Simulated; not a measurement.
## What other settings do to the phonons of BaMg2AsP (built on the sites of a database entry of BaMg2P2)

Which inputs matter for the phonons of BaMg2AsP (built on the sites of a database entry of BaMg2P2), and which break the run?

Main program and level: unnamed code; DFT PBEsol, scalar-relativistic, plane waves, PAW.

This is a report of a sequence of runs, with most program output left out.

The structure was built from a prototype and need not be the compound's stable phase.

## Step 1: The starting structure

The structure is trigonal, space group P3m1 (No. 156). The conventional cell has a = 4.403 Å, b = 4.403 Å, c = 7.576 Å, α = 90.00°, β = 90.00°, γ = 120.00°. Nearest to Ba lie 3 P at 3.26 Å and 3 As at 3.28 Å. Nearest to Mg lie 3 P at 2.65 Å and 1 As at 2.71 Å. Mg has 1 P at 2.63 Å and 3 As at 2.67 Å nearest. Nearest to As lie 4 Mg at 2.67 to 2.71 Å and 3 Ba at 3.28 Å. Nearest to P lie 4 Mg at 2.63 to 2.65 Å and 3 Ba at 3.26 Å. Farther neighbours are not listed.

Structure file:

```cif
data_structure
_symmetry_space_group_name_H-M 'P 1'
_symmetry_Int_Tables_number 1
_cell_length_a 4.4030
_cell_length_b 4.4030
_cell_length_c 7.5758
_cell_angle_alpha 90.000
_cell_angle_beta 90.000
_cell_angle_gamma 120.000
_cell_volume 127.19
loop_
_atom_site_label
_atom_site_type_symbol
_atom_site_fract_x
_atom_site_fract_y
_atom_site_fract_z
_atom_site_occupancy
Ba1 Ba 0.00000 0.00000 0.00450 1
Mg2 Mg 0.66667 0.33333 0.37234 1
Mg3 Mg 0.33333 0.66667 0.62006 1
As4 As 0.66667 0.33333 0.72990 1
P5 P 0.33333 0.66667 0.27321 1
```

## Step 2: Modes at Γ

The cell comes from relaxations at this level that are not shown. The zone centre comes first: it holds the modes that light can see, as far as symmetry allows. The response to a homogeneous field gives the Born charges and the dielectric tensor.

input.yaml

```yaml
crystal:
  lattice:
    - [4.4029916831, -2.8862e-06, 0.0]
    - [-2.201493342, 3.8131040933, 0.0]
    - [0.0, 0.0, 7.5757839801]
  atoms:
    - { symbol: Ba, position: [0.0, 0.0, 0.0045039313] }
    - { symbol: Mg, position: [0.6666666667, 0.3333333333, 0.3723359928] }
    - { symbol: Mg, position: [0.3333333333, 0.6666666667, 0.620056038] }
    - { symbol: As, position: [0.6666666667, 0.3333333333, 0.7298987038] }
    - { symbol: P, position: [0.3333333333, 0.6666666667, 0.2732053341] }
kpoints:
  mp_grid: { grid: [6, 6, 4] }
hamiltonian:
  xc: pbesol
scf:
  occupations: { method: fixed }
output:
  eigenvalues: true
phonons:
  method: dfpt
  dielectric: true
  rigid_motions: translations
```

Launch:

```bash
dft run input.yaml --threads 8 --pin off --max-ram 14336MiB --backend cpu --events-out ev --progress --plain --runs-dir out
```

Run time: 41 s. Hardware: 8 threads of Intel Xeon Platinum 8559C (Emerald Rapids), shared host; peak memory 1.9 GiB.

This step gave:

* gap on the k-mesh: 1.037 eV
* volume per atom: 25.44 Å³
* sum-rule residual before enforcement: 1.08e-4 eV/Å²
* miss of the charge sum rule: 0.006220 e
* estimated error of the dielectric tensor: 0.03537
* estimated error of the Born charges: 0.02571 e
* point group: 3m
* highest optical mode at the zone centre (no LO-TO term): 291.6 cm⁻¹
* lowest optical zone-centre mode: 93.97 cm⁻¹
* mean high-frequency dielectric constant: 9.026
* largest Born charge (third of the trace): -3.179 e
* mean static dielectric constant: 16.32
* top of the zone-centre spectrum with the field: 332.7 cm⁻¹

Without the LO-TO term. Patterns of degenerate modes are one choice out of their space. The modes at Γ (shares of kinetic energy by element, %):

| mode | frequency (cm⁻¹) | symmetry | Ba % | Mg % | As % | P % |
| --- | --- | --- | --- | --- | --- | --- |
| 1 | 0.0 | acoustic | 47 | 17 | 26 | 11 |
| 2 | 0.0 | acoustic | 47 | 17 | 26 | 11 |
| 3 | 0.0 | acoustic | 47 | 17 | 26 | 11 |
| 4 | 94.0 | E | 49 | 13 | 36 | 1 |
| 5 | 94.0 | E | 49 | 13 | 36 | 1 |
| 6 | 128.1 | E | 3 | 34 | 19 | 43 |
| 7 | 128.1 | E | 3 | 34 | 19 | 43 |
| 8 | 128.9 | A1 | 48 | 2 | 44 | 7 |
| 9 | 213.0 | A1 | 3 | 20 | 29 | 49 |
| 10 | 251.9 | A1 | 0 | 98 | 1 | 0 |
| 11 | 253.8 | E | 0 | 74 | 18 | 8 |
| 12 | 253.8 | E | 0 | 74 | 18 | 8 |
| 13 | 276.9 | E | 0 | 62 | 1 | 37 |
| 14 | 276.9 | E | 0 | 62 | 1 | 37 |
| 15 | 291.6 | A1 | 2 | 64 | 1 | 34 |

Displacements in mode 4 (94.0 cm⁻¹), the largest set to 1:
```
Ba1  0.87  0.08  0.00
Mg2 -0.45 -0.04  0.00
Mg3 -0.97 -0.09  0.00
As4 -1.00 -0.10  0.00
P5  -0.30 -0.03  0.00
```

Displacements in mode 7 (128.1 cm⁻¹), the largest set to 1:
```
Ba1 -0.13  0.00  0.00
Mg2  0.99  0.00  0.00
Mg3 -0.17  0.00  0.00
As4 -0.43  0.00  0.00
P5   1.00  0.00  0.00
```

Before it was imposed, the acoustic sum rule was missed by 1.1e-4 eV/Å² and the charge sum rule by 0.0062 e. Small misses are needed for a sound result but don't prove that mesh and cutoff are converged. The lowest optical mode is real, 94.0 cm⁻¹.

The log warns of the k mesh: “the force constants stand on the 6×6×4 k-mesh, whose period is 9.78 times the interband length at k = (0.0000, 0.0000, 0.0000), direct gap 1.705 eV, under 14: take them and everything formed from them as unconverged”.

## Step 3: Response at finite wavevector

Stability and thermal properties need the whole zone. Linear response on a 3×3×2 q mesh gives force constants as far as a supercell of that size would, and the tensors from the zone-centre run are typed in so that the long-range dipole term is interpolated apart.

input.yaml, the sections that differ from step 2:

```yaml
phonons:
  method: dfpt
  qmesh: [3, 3, 2]
  temperatures: { t_max: 1000, t_step: 50 }
  qpath:
    path:
      - [[0.0, 0.0, 0.0], [0.5, 0.0, 0.0], [0.33333333, 0.33333333, 0.0], [0.0, 0.0, 0.0], [0.0, 0.0, 0.5], [0.5, 0.0, 0.5], [0.33333333, 0.33333333, 0.5], [0.0, 0.0, 0.5]]
      - [[0.5, 0.0, 0.5], [0.5, 0.0, 0.0]]
      - [[0.33333333, 0.33333333, 0.5], [0.33333333, 0.33333333, 0.0]]
    npoints: 10
  non_analytic_term:
    high_frequency_dielectric_tensor: [[8.9667, 0.0, 0.0], [0.0, 8.9667, 0.0], [0.0, 0.0, 9.145]]
    born_effective_charges:
      - { species: Ba, tensor: [[2.4866, 0.0, 0.0], [0.0, 2.4866, 0.0], [0.0, 0.0, 3.2054]] }
      - { species: Mg, tensor: [[1.7915, 0.0, 0.0], [0.0, 1.7915, 0.0], [0.0, 0.0, 1.7462]] }
      - { species: Mg, tensor: [[1.7594, 0.0, 0.0], [0.0, 1.7594, 0.0], [0.0, 0.0, 1.6138]] }
      - { species: As, tensor: [[-2.9664, 0.0, 0.0], [0.0, -2.9664, 0.0], [0.0, 0.0, -3.1705]] }
      - { species: P, tensor: [[-3.0711, 0.0, 0.0], [0.0, -3.0711, 0.0], [0.0, 0.0, -3.3948]] }
    source: "zone-centre run at this cell"
# crystal, kpoints, hamiltonian, scf, output: as in step 2
```

It took 3.4 min on 8 threads; peak memory 1.8 GiB.

This step gave:

* sum-rule residual before enforcement: 4.39e-5 eV/Å²
* lowest frequency on the path: 0 cm⁻¹
* highest frequency on the path or at a solved wavevector: 333.9 cm⁻¹
* mean frequency: 181.6 cm⁻¹
* Debye temperature (second moment): 368 K
* logarithmic mean frequency: 161.4 cm⁻¹
* lowest mode on the q mesh (acoustic modes at Γ apart): 56.65 cm⁻¹
* zero-point energy per atom: 33.77 meV
* heat capacity at 300 K: 23.19 J/(mol atoms K)
* vibrational entropy at 300 K: 32.24 J/(mol atoms K)

Frequencies (cm⁻¹) solved at each irreducible wavevector; negative means imaginary. Frequencies by wavevector, by row:

| q in reciprocal lattice units | star | mode 1 | mode 2 | mode 3 | mode 4 | mode 13 | mode 14 | mode 15 |
| --- | --- | --- | --- | --- | --- | --- | --- | --- |
| 0 0 0 | 1 | 0 | 0 | 0 | 94 | 276.9 | 276.9 | 291.6 |
| 0 0 -0.5 | 1 | 56.6 | 56.6 | 76.9 | 76.9 | 275.9 | 275.9 | 333.9 |
| 0 0.3333 0 | 6 | 65.8 | 73 | 96 | 98.7 | 267.1 | 288.7 | 310.1 |
| 0 0.3333 -0.5 | 6 | 69.7 | 74 | 79 | 93.5 | 267.1 | 287.9 | 316.6 |
| 0.3333 0.3333 0 | 2 | 79.1 | 90.3 | 92.6 | 118.8 | 271.4 | 285.7 | 288.6 |
| 0.3333 0.3333 -0.5 | 2 | 78.5 | 87.9 | 92.6 | 124.1 | 269.5 | 289.9 | 292.7 |

Symmetry leaves 6 wavevectors to solve. The lowest mode among them, the acoustic zeros apart, lies at q = (0, 0, -0.5) and is real, 56.6 cm⁻¹.

## Step 4: Test: the unrelaxed cell

The change under test: the unrelaxed cell. Away from rest the second derivatives are not those of a minimum. Against the base run the input also has a 2×2×2 q mesh, its own field response in place of the typed tensors and a cap on SCF iterations.

input.yaml

```yaml
crystal:
  lattice:
    - [4.40383, 0.0, 0.0]
    - [-2.20191, 3.81383, 0.0]
    - [0.0, 0.0, 7.67821]
  atoms:
    - { symbol: Ba, position: [0.0, 0.0, 0.0] }
    - { symbol: Mg, position: [0.66666667, 0.33333333, 0.37813727] }
    - { symbol: Mg, position: [0.33333333, 0.66666667, 0.62186273] }
    - { symbol: As, position: [0.66666667, 0.33333333, 0.72124853] }
    - { symbol: P, position: [0.33333333, 0.66666667, 0.27875147] }
kpoints:
  mp_grid: { grid: [6, 6, 4] }
hamiltonian:
  xc: pbesol
scf:
  occupations: { method: fixed }
  max_iter: 70
output:
  eigenvalues: true
phonons:
  method: dfpt
  dielectric: true
  rigid_motions: translations
  qmesh: [2, 2, 2]
  temperatures: { t_max: 1000, t_step: 50 }
  qpath:
    path:
      - [[0.0, 0.0, 0.0], [0.5, 0.0, 0.0], [0.33333333, 0.33333333, 0.0], [0.0, 0.0, 0.0], [0.0, 0.0, 0.5], [0.5, 0.0, 0.5], [0.33333333, 0.33333333, 0.5], [0.0, 0.0, 0.5]]
      - [[0.5, 0.0, 0.5], [0.5, 0.0, 0.0]]
      - [[0.33333333, 0.33333333, 0.5], [0.33333333, 0.33333333, 0.0]]
    npoints: 10
```

Run time: 1.9 min. Hardware: 8 threads; peak memory 1.9 GiB.

The run finished. A setting was moved off its sound value on purpose, so it serves as a test and not as the result.

The fault put into the input: phonons at the unrelaxed input cell.

## Step 5: Test: listed wavevectors

The change under test: listed wavevectors. Wavevectors can be solved one by one, with no interpolation. Against the base run the input also has no typed dielectric and Born tensors.

input.yaml

```yaml
crystal:
  lattice:
    - [4.4029916831, -2.8862e-06, 0.0]
    - [-2.201493342, 3.8131040933, 0.0]
    - [0.0, 0.0, 7.5757839801]
  atoms:
    - { symbol: Ba, position: [0.0, 0.0, 0.0045039313] }
    - { symbol: Mg, position: [0.6666666667, 0.3333333333, 0.3723359928] }
    - { symbol: Mg, position: [0.3333333333, 0.6666666667, 0.620056038] }
    - { symbol: As, position: [0.6666666667, 0.3333333333, 0.7298987038] }
    - { symbol: P, position: [0.3333333333, 0.6666666667, 0.2732053341] }
kpoints:
  mp_grid: { grid: [6, 6, 4] }
hamiltonian:
  xc: pbesol
scf:
  occupations: { method: fixed }
output:
  eigenvalues: true
phonons:
  method: dfpt
  qpoints: [[0.5, 0, 0], [0.5, 0.5, 0], [0.25, 0, 0]]
```

Run time: 2.2 min. Hardware: 8 threads; peak memory 1.8 GiB; 16 min of CPU time.

Numbers from this step:

* sum-rule residual before enforcement: 3.02e-5 eV/Å²

Frequencies (cm⁻¹) solved at each listed wavevector; negative means imaginary. Points related by symmetry give equal rows. Frequencies by wavevector, by row:

| q in reciprocal lattice units | mode 1 | mode 2 | mode 3 | mode 4 | mode 13 | mode 14 | mode 15 |
| --- | --- | --- | --- | --- | --- | --- | --- |
| 0.5 0 0 | 76.2 | 78.1 | 97.1 | 100.2 | 264.2 | 281.6 | 307 |
| 0.5 0.5 0 | 76.2 | 78.1 | 97.1 | 100.2 | 264.2 | 281.6 | 307 |
| 0.25 0 0 | 54.8 | 63 | 87.7 | 98.7 | 270.2 | 291.1 | 313.8 |

Solved one by one, the lowest modes are 76.2 cm⁻¹ at q = (0.5, 0, 0), 76.2 cm⁻¹ at q = (0.5, 0.5, 0) and 54.8 cm⁻¹ at q = (0.25, 0, 0).

## Step 6: Outcome

| Quantity | Value |
| --- | --- |
| highest optical mode at the zone centre (no LO-TO term), base | 292 cm⁻¹ |
| lowest optical zone-centre mode, base | 94.0 cm⁻¹ |

What this shows: With the unrelaxed cell the modes at Γ move by up to 10.1 cm⁻¹, and the result is not to be trusted. Solved one by one, the lowest modes are 76.2 cm⁻¹ at q = (0.5, 0, 0), 76.2 cm⁻¹ at q = (0.5, 0.5, 0) and 54.8 cm⁻¹ at q = (0.25, 0, 0). With the field response the log warns that the k mesh is coarse for the force constants too, so the frequencies may not be converged. The program warns that the interpolation holds no quadrupole term, so branches close to Γ can be off in this crystal. Spin-orbit coupling is left out, which can matter for the heavy elements here. The starting cell was built on a prototype and not taken from a measurement, so the phase need not exist. These are harmonic frequencies at zero temperature: anharmonic shifts, linewidths and thermal expansion are left out.

[Logs are printed without paths, hosts, clocks, repeated set-up lines and the standing remarks that a program may print on its own settings, such as how far it seeks lower states.]

[Hosts, paths, dates, database ids (printed as entryN), source tags and the programs' standing remarks are cut or masked in the printed files.]
